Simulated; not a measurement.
# Twisted 2H-WTe2 bilayer, 38.21° (42 atoms): taking the cell apart, part 3 of 3

Aim: the interaction energy between the two parts of twisted 2H-WTe2 bilayer, 38.21° (42 atoms) and its distance dependence.

Kohn-Sham DFT, PBE+D4, PAW (set soft_2, large core), plane waves.

The cell: 14 W and 28 Te. The levels lack spin–orbit coupling.

So far. Step 3 (Relaxation): The relaxation converged after 3 steps, 0.130 eV below its start, with a largest force component of 0.025 eV/Å. Step 6 (The upper part alone): The whole (-283871.315 eV) less the lower (-141934.707 eV) and the upper part (-141934.707 eV) leaves -1.901 eV.

## Step 7: Upper part moved by +0.3 Å

Moving the upper part rigidly maps the well in which it sits.

File input.yaml:

```yaml
crystal:
  lattice:
    - [9.313, 0.0, 0.0]
    - [-4.6565, 8.06529, 0.0]
    - [0.0, 0.0, 24.91]
  atoms:
    - { symbol: W, position: [0.18999, 0.23682, 0.35421] }
    - { symbol: Te, position: [0.23724, 0.04575, 0.42742] }
    - { symbol: Te, position: [0.23751, 0.04675, 0.28115] }
    - { symbol: W, position: [0.33308, 0.6667, 0.3546] }
    - { symbol: Te, position: [0.37926, 0.4743, 0.42736] }
    - { symbol: Te, position: [0.37963, 0.47583, 0.28134] }
    [... 30 atom lines left out ...]
    - { symbol: W, position: [0.76317, 0.80937, 0.65782] }
    - { symbol: Te, position: [0.80928, 0.04682, 0.73099] }
    - { symbol: Te, position: [0.80843, 0.04583, 0.5846] }
    - { symbol: W, position: [0.90693, 0.52492, 0.65796] }
    - { symbol: Te, position: [0.95326, 0.76215, 0.731] }
    - { symbol: Te, position: [0.95443, 0.76236, 0.58467] }
kpoints:
  mp_grid: { grid: [3, 3, 1] }
hamiltonian:
  xc: pbe
  dispersion: d4
  pseudopotentials: { kind: paw, core: large }
scf:
  occupations: { method: fermi_dirac, width: 0.05 }
output:
  forces: true
  eigenvalues: true
```

Run with:

```bash
$ dft run input.yaml --threads 8 --pin off --max-ram 31232MiB --backend cpu --events-out ev --progress --plain --runs-dir out
```

Numbers of over 12 decimals in the logs are rounded to 6 here.

Log:

```text
[...]
Crystal: 42 atoms, lattice volume = 1871.041 Å³
Basis set: ecut = 420 eV, 36599 PW (Γ), exchange–correlation on 128×128×360 points (8 copies of the dense FFT grid, shifted against one another)
Bands: 224, of which v1, the nominal top of the filled ones, is band 182 counted from 1 (181 counted from 0)
Symmetry: 1 space group operations
[...]
k-points: 5 of 9 (time reversal used)
[...]
SCF iter   1: F=—  HF=-283876.589941 eV  |F-HF|=—  |Δ(HF+E_count)|=         —  Δρ=2.18e-2  dr2=2.99e1  ethr=3.10e-3  ⟨swp⟩=8.2  Hψ=5043  notcnv=0  defer=2
[...]
SCF iter   6: F=—  HF=-283871.184006 eV  |F-HF|=—  |Δ(HF+E_count)|=   3.53e-2  Δρ=3.08e-4  dr2=7.62e-3  ethr=2.07e-5  ⟨swp⟩=2.4  Hψ=1642  notcnv=0  defer=39
[...]
SCF iter  12: F=—  HF=-283871.183713 eV  |F-HF|=—  |Δ(HF+E_count)|=   9.42e-7  Δρ=4.99e-6  dr2=1.59e-6  ethr=5.95e-10  ⟨swp⟩=2.6  Hψ=1686  notcnv=0  defer=39
SCF iter  13: F=-283871.183713 eV  HF=-283871.183713 eV  |F-HF|=8.61e-9  |Δ(HF+E_count)|=   1.23e-7  Δρ=1.03e-6  dr2=3.43e-8  ethr=2.75e-11  ⟨swp⟩=15.2  Hψ=5614  notcnv=0
SCF 1 converged in 13 iterations: F = -283871.183713 eV  dr2 = 3.43e-8
[...]
SCF converged after 13 iterations
Free energy (F): -283871.183713 eV
[...]
Internal energy: -283871.183700 eV  (E = F + TS)
E sigma→0 (E₀):  -283871.183707 eV
Entropy (-TS):   -0.000013 eV (-0.000 meV/atom)
Fermi energy:    4.350401 eV
[...]
Σ components = -283871.183713   (vs F -283871.183713, Δ=0.00e0)
--- Forces (eV/Å), atoms counted from 1 ---
  atom   1  W      0.00435966     0.00377463     0.02018429
  atom   2  Te    -0.00455604     0.04295598     0.07028582
  atom   3  Te    -0.00077977     0.00105594    -0.00761776
  atom   4  W      0.00474933    -0.00127046    -0.00025490
[...]
atom  42  Te    -0.04348356    -0.01315152    -0.07916846
  max |Σ_I F_I| component: 6.16e-6 eV/Å
--- Band table (eV; the first three rows and the last of 5) ---
[...]
```

Elapsed: 62 s, on 8 threads of Arm Neoverse V1, shared host; peak memory 8.1 GiB; 8.1 min of CPU time.

Upper part moved by +0.3 Å: the energy stands 0.131 eV above that of the reference.

## Step 8: Upper part moved by -0.3 Å

Another point of the curve.

Input and log are left out; they have the form of those shown for this kind of step.

The job ended after 71 s (8 threads of Arm Neoverse V1, shared host; peak memory 8.2 GiB).

Upper part moved by -0.3 Å: the energy stands 0.186 eV above that of the reference.

## Step 9: Upper part moved by +0.8 Å

Another point of the curve.

Input and log are left out; they have the form of those shown for this kind of step.

Elapsed: 61 s, on 8 threads of Arm Neoverse V1, shared host; peak memory 8.1 GiB; 8 min of CPU time.

Upper part moved by +0.8 Å: the energy stands 0.552 eV above that of the reference.

## Step 10: Upper part moved by +1.6 Å

Another point of the curve.

Input and log are left out; they have the form of those shown for this kind of step.

It took 60 s on 8 threads of Arm Neoverse V1, shared host; peak memory 8.2 GiB.

Upper part moved by +1.6 Å: the energy stands 1.13 eV above that of the reference.

## Step 11: Upper part moved by +3 Å

Another point of the curve.

Input and log are left out; they have the form of those shown for this kind of step.

Run time: 63 s. Hardware: 8 threads of Arm Neoverse V1, shared host; peak memory 8.1 GiB.

Upper part moved by +3 Å: the energy stands 1.58 eV above that of the reference.

## Step 12: Whole cell, revPBE+D3(BJ)

The three cells are solved again with another functional, at the same geometry, to see how much of the binding hangs on it.

This step: Kohn-Sham DFT, revPBE+D3(BJ), PAW (set soft_2), plane waves.

input.yaml, the sections that differ from step 7:

```yaml
crystal:
  lattice:
    - [9.313, 0.0, 0.0]
    - [-4.6565, 8.06529, 0.0]
    - [0.0, 0.0, 24.91]
  atoms:
    [... the 42 atom lines of step 4 ...]
hamiltonian:
  xc: revpbe
  dispersion: d3bj
output:
  forces: true
# kpoints, scf: as in step 7
```

Log:

```text
[...]
Crystal: 42 atoms, lattice volume = 1871.041 Å³
Basis set: ecut = 420 eV, 36599 PW (Γ), exchange–correlation on 128×128×360 points (8 copies of the dense FFT grid, shifted against one another)
Bands: 364, of which v1, the nominal top of the filled ones, is band 322 counted from 1 (321 counted from 0)
Symmetry: 1 space group operations
[...]
k-points: 5 of 9 (time reversal used)
[...]
SCF iter   1: F=—  HF=-341167.255187 eV  |F-HF|=—  |Δ(HF+E_count)|=         —  Δρ=3.47e-3  dr2=5.70e-1  ethr=1.77e-3  ⟨swp⟩=8.0  Hψ=7505  notcnv=0
[...]
SCF iter  12: F=-341167.328393 eV  HF=-341167.328393 eV  |F-HF|=2.88e-8  |Δ(HF+E_count)|=   7.88e-8  Δρ=5.97e-7  dr2=3.77e-8  ethr=1.55e-11  ⟨swp⟩=4.8  Hψ=4802  notcnv=0
SCF 1 converged in 12 iterations: F = -341167.328393 eV  dr2 = 3.77e-8
[...]
SCF converged after 12 iterations
Free energy (F): -341167.328393 eV
[...]
Internal energy: -341167.328380 eV  (E = F + TS)
E sigma→0 (E₀):  -341167.328386 eV
Entropy (-TS):   -0.000013 eV (-0.000 meV/atom)
Fermi energy:    5.829056 eV
[...]
--- Forces (eV/Å), atoms counted from 1 ---
  atom   1  W      0.01130196    -0.00134670     0.05505226
  atom   2  Te     0.00242531     0.00557169     0.09462939
  atom   3  Te     0.00021628     0.00205278    -0.01579686
  atom   4  W      0.00472346    -0.00136922     0.05469477
  atom   5  Te    -0.00352229     0.00157437     0.09403859
  atom   6  Te     0.00766210     0.00222344    -0.00882377
  atom   7  W     -0.00628394     0.00589123     0.05127958
  atom   8  Te    -0.00993617     0.00524930     0.08888001
  atom   9  Te    -0.00287152     0.00168247    -0.00503967
  atom  10  W     -0.00320700     0.01378760     0.05384106
  atom  11  Te     0.00067014     0.00218766     0.09951845
  atom  12  Te     0.00460720     0.00044553    -0.01801271
  atom  13  W     -0.00652320     0.00193197     0.05005890
  atom  14  Te     0.00999441    -0.01274398     0.09286840
[...]
atom  41  Te     0.00104124     0.00554945     0.00704747
  atom  42  Te    -0.00872978    -0.00043803    -0.10465538
  max |Σ_I F_I| component: 6.75e-6 eV/Å
```

It took 98 s on 8 threads; peak memory 13 GiB.

## Step 13: Lower part, revPBE+D3(BJ)

A part alone at that level.

Changes to input.yaml since step 12:

```diff
@@ -6,3 +6,3 @@
   atoms:
-    [... the 42 atom lines of step 4 ...]
+    [... the 21 atom lines of step 5 ...]
 kpoints:
```

Log:

```text
[...]
Crystal: 21 atoms, lattice volume = 1871.041 Å³
Basis set: ecut = 420 eV, 36599 PW (Γ), exchange–correlation on 128×128×360 points (8 copies of the dense FFT grid, shifted against one another)
Bands: 182, of which v1, the nominal top of the filled ones, is band 161 counted from 1 (160 counted from 0)
Symmetry: 1 space group operations
[...]
k-points: 5 of 9 (time reversal used)
[...]
SCF iter   1: F=—  HF=-170581.790068 eV  |F-HF|=—  |Δ(HF+E_count)|=         —  Δρ=2.44e-3  dr2=5.83e-2  ethr=1.77e-3  ⟨swp⟩=8.0  Hψ=3822  notcnv=0
[...]
SCF iter   9: F=—  HF=-170581.857790 eV  |F-HF|=—  |Δ(HF+E_count)|=   2.77e-6  Δρ=4.39e-6  dr2=1.02e-6  ethr=3.29e-9  ⟨swp⟩=2.0  Hψ=1132  notcnv=0  defer=22
SCF iter  10: F=-170581.857790 eV  HF=-170581.857790 eV  |F-HF|=1.61e-7  |Δ(HF+E_count)|=   1.21e-7  Δρ=1.27e-6  dr2=3.78e-8  ethr=3.11e-11  ⟨swp⟩=4.0  Hψ=3321  notcnv=0
SCF 1 converged in 10 iterations: F = -170581.857790 eV  dr2 = 3.78e-8
[...]
SCF converged after 10 iterations
Free energy (F): -170581.857790 eV
[...]
Internal energy: -170581.857784 eV  (E = F + TS)
E sigma→0 (E₀):  -170581.857787 eV
Entropy (-TS):   -0.000006 eV (-0.000 meV/atom)
Fermi energy:    0.932766 eV
[...]
Σ components = -170581.857790   (vs F -170581.857790, Δ=0.00e0)
--- Forces (eV/Å), atoms counted from 1 ---
  atom   1  W     -0.00157895     0.00853057     0.01135454
  atom   2  Te    -0.00664853     0.07482335    -0.01162092
  atom   3  Te    -0.00080315     0.00144013    -0.03489288
  atom   4  W      0.00480449    -0.00128337    -0.02388048
[...]
atom  21  Te    -0.00172881    -0.01164857    -0.03334618
  max |Σ_I F_I| component: 3.28e-5 eV/Å
```

Run time: 33 s. Hardware: 8 threads; peak memory 6.7 GiB; 4.3 min of CPU time.

## Step 14: Upper part, revPBE+D3(BJ)

A part alone at that level.

Changes to input.yaml since step 13:

```diff
@@ -6,3 +6,3 @@
   atoms:
-    [... the 21 atom lines of step 5 ...]
+    [... the 21 atom lines of step 6 ...]
 kpoints:
```

Log:

```text
[...]
Crystal: 21 atoms, lattice volume = 1871.041 Å³
Basis set: ecut = 420 eV, 36599 PW (Γ), exchange–correlation on 128×128×360 points (8 copies of the dense FFT grid, shifted against one another)
Bands: 182, of which v1, the nominal top of the filled ones, is band 161 counted from 1 (160 counted from 0)
Symmetry: 1 space group operations
[...]
k-points: 5 of 9 (time reversal used)
[...]
SCF iter   1: F=—  HF=-170581.790575 eV  |F-HF|=—  |Δ(HF+E_count)|=         —  Δρ=2.44e-3  dr2=5.83e-2  ethr=1.77e-3  ⟨swp⟩=8.0  Hψ=3821  notcnv=0
[...]
SCF iter  11: F=-170581.858162 eV  HF=-170581.858162 eV  |F-HF|=5.72e-8  |Δ(HF+E_count)|=   7.73e-8  Δρ=9.43e-7  dr2=4.35e-8  ethr=3.11e-11  ⟨swp⟩=5.0  Hψ=2965  notcnv=0
SCF 1 converged in 11 iterations: F = -170581.858162 eV  dr2 = 4.35e-8
[...]
SCF converged after 11 iterations
Free energy (F): -170581.858162 eV
[...]
Internal energy: -170581.858157 eV  (E = F + TS)
E sigma→0 (E₀):  -170581.858159 eV
Entropy (-TS):   -0.000006 eV (-0.000 meV/atom)
Fermi energy:    0.932883 eV
[...]
--- Forces (eV/Å), atoms counted from 1 ---
  atom   1  W      0.00058824     0.01910324     0.02076181
  atom   2  Te     0.00574616    -0.00217480     0.01306046
  atom   3  Te    -0.00912284     0.00101981    -0.20127384
  atom   4  W      0.01021063    -0.00500192    -0.00392364
  atom   5  Te     0.00079431    -0.00248587     0.03590286
  atom   6  Te    -0.05200348    -0.07165745    -0.01677539
  atom   7  W      0.00912076    -0.01786092    -0.00266519
  atom   8  Te    -0.00168776    -0.00732059     0.03507184
  atom   9  Te     0.05456915    -0.04485380     0.02174157
  atom  10  W     -0.00854168     0.01181171     0.03624304
  atom  11  Te    -0.00235591    -0.00219998     0.02414985
  atom  12  Te     0.08174755    -0.01922594    -0.03199241
  atom  13  W      0.01008858     0.00663290    -0.01974900
  atom  14  Te     0.00396108     0.00166276     0.02954172
[...]
atom  20  Te     0.00106155     0.00671343     0.02616020
  atom  21  Te    -0.07134317    -0.02714830     0.00361829
  max |Σ_I F_I| component: 7.44e-5 eV/Å
```

Wall time 34 s (8 threads); peak memory 6.7 GiB; 4.4 min of CPU time.

At this level the whole less its parts is -3.612 eV.

## Step 15: Whole cell, PBE

The three cells are solved again with another functional, at the same geometry, to see how much of the binding hangs on it.

This step: Kohn-Sham DFT, PBE, PAW (set soft_2), plane waves.

Input and log are left out; they have the form of those shown for this kind of step.

It took 92 s on 8 threads of Arm Neoverse V1, shared host; peak memory 13 GiB; 12 min of CPU time.

## Step 16: Lower part, PBE

A part alone at that level.

Input and log are left out; they have the form of those shown for this kind of step.

Run time: 34 s. Hardware: 8 threads of Arm Neoverse V1, shared host; peak memory 6.7 GiB.

## Step 17: Upper part, PBE

A part alone at that level.

Input and log are left out; they have the form of those shown for this kind of step.

It took 34 s on 8 threads of Arm Neoverse V1, shared host; peak memory 6.7 GiB.

At this level the whole less its parts is 0.373 eV.

## Step 18: Interaction energy

Whole cell less its two parts, each frozen at the geometry of the whole and solved in the same cell with the same functional, so that energy zeros cancel. The upper part is 'layer 2' and the lower part 'layer 1'. The nearest atoms of the two parts stand 3.68 Å apart. The face is 75.11 Å².

```
   functional  interaction energy (eV)  of it, the added dispersion term (eV)  per area (meV/Å²)  per area (J/m²)  per atom of the upper part (meV)
       PBE+D4                   -1.901                                 -2.275              -25.3            -0.41                             -90.5
revPBE+D3(BJ)                   -3.612                                 -4.543              -48.1            -0.77                            -172.0
          PBE                    0.373                                      -                5.0             0.08                              17.8
```

## Step 19: Energy against separation

The upper part is moved rigidly along the normal from its place in the reference.

```
shift (Å)  energy change (eV)  per area (meV/Å²)  share of the binding lost (%)  gap (eV)
     -0.3               0.186               2.48                              -                1.11
     +0.0               0.000               0.00                              -                1.15
     +0.3               0.131               1.74                              7                1.15
     +0.8               0.552               7.35                             29                1.15
     +1.6               1.128              15.02                             59                1.16
     +3.0               1.579              21.02                             83                1.16
```

## Step 20: Levels of whole and parts

```
      cell  gap (eV)  vacuum level at the upper face, over the highest filled level, or over E_F where no gap is given (eV)  moment (μB)
     whole                1.15                                                                                                   4.67      no spin
lower part                1.16                                                                                                   4.67      no spin
upper part                1.16                                                                                                   4.67      no spin
```

## Step 21: What came out

The parts bind with 25.3 meV/Å² (1.90 eV for the cell) at the level PBE+D4, the size of van der Waals binding between sheets. The added dispersion term contributes -2.275 eV, the functional itself 0.374 eV. At this one geometry the functionals range from -48.1 (revPBE+D3(BJ)) to 5.0 meV/Å² (PBE). The curvature over ±0.3 Å is 0.75×10²⁰ N/m³. At +3.0 Å, 83 % of the binding is lost; the shift also narrows the vacuum to the periodic image. On the run's k-points the gap of the whole, 1.15 eV, lies 0.0062 eV under the smaller of the parts'.

Caveats: The parts are frozen, so the energy of their deformation isn't counted. No correction is made for dipoles across the vacuum, and the parts also feel their periodic images through it. The relaxed geometry lies near a switch of the dispersion model's C6 values, so it may be an artefact of their interpolation.

The DFT runs together took 17 min of wall time.

[Logs are printed without paths, hosts, clocks, repeated set-up lines and the standing remarks that a program may print on its own settings, such as how far it seeks lower states.]

[Hosts, paths, dates, database ids (printed as entryN), source tags and the programs' standing remarks are cut or masked in the printed files.]
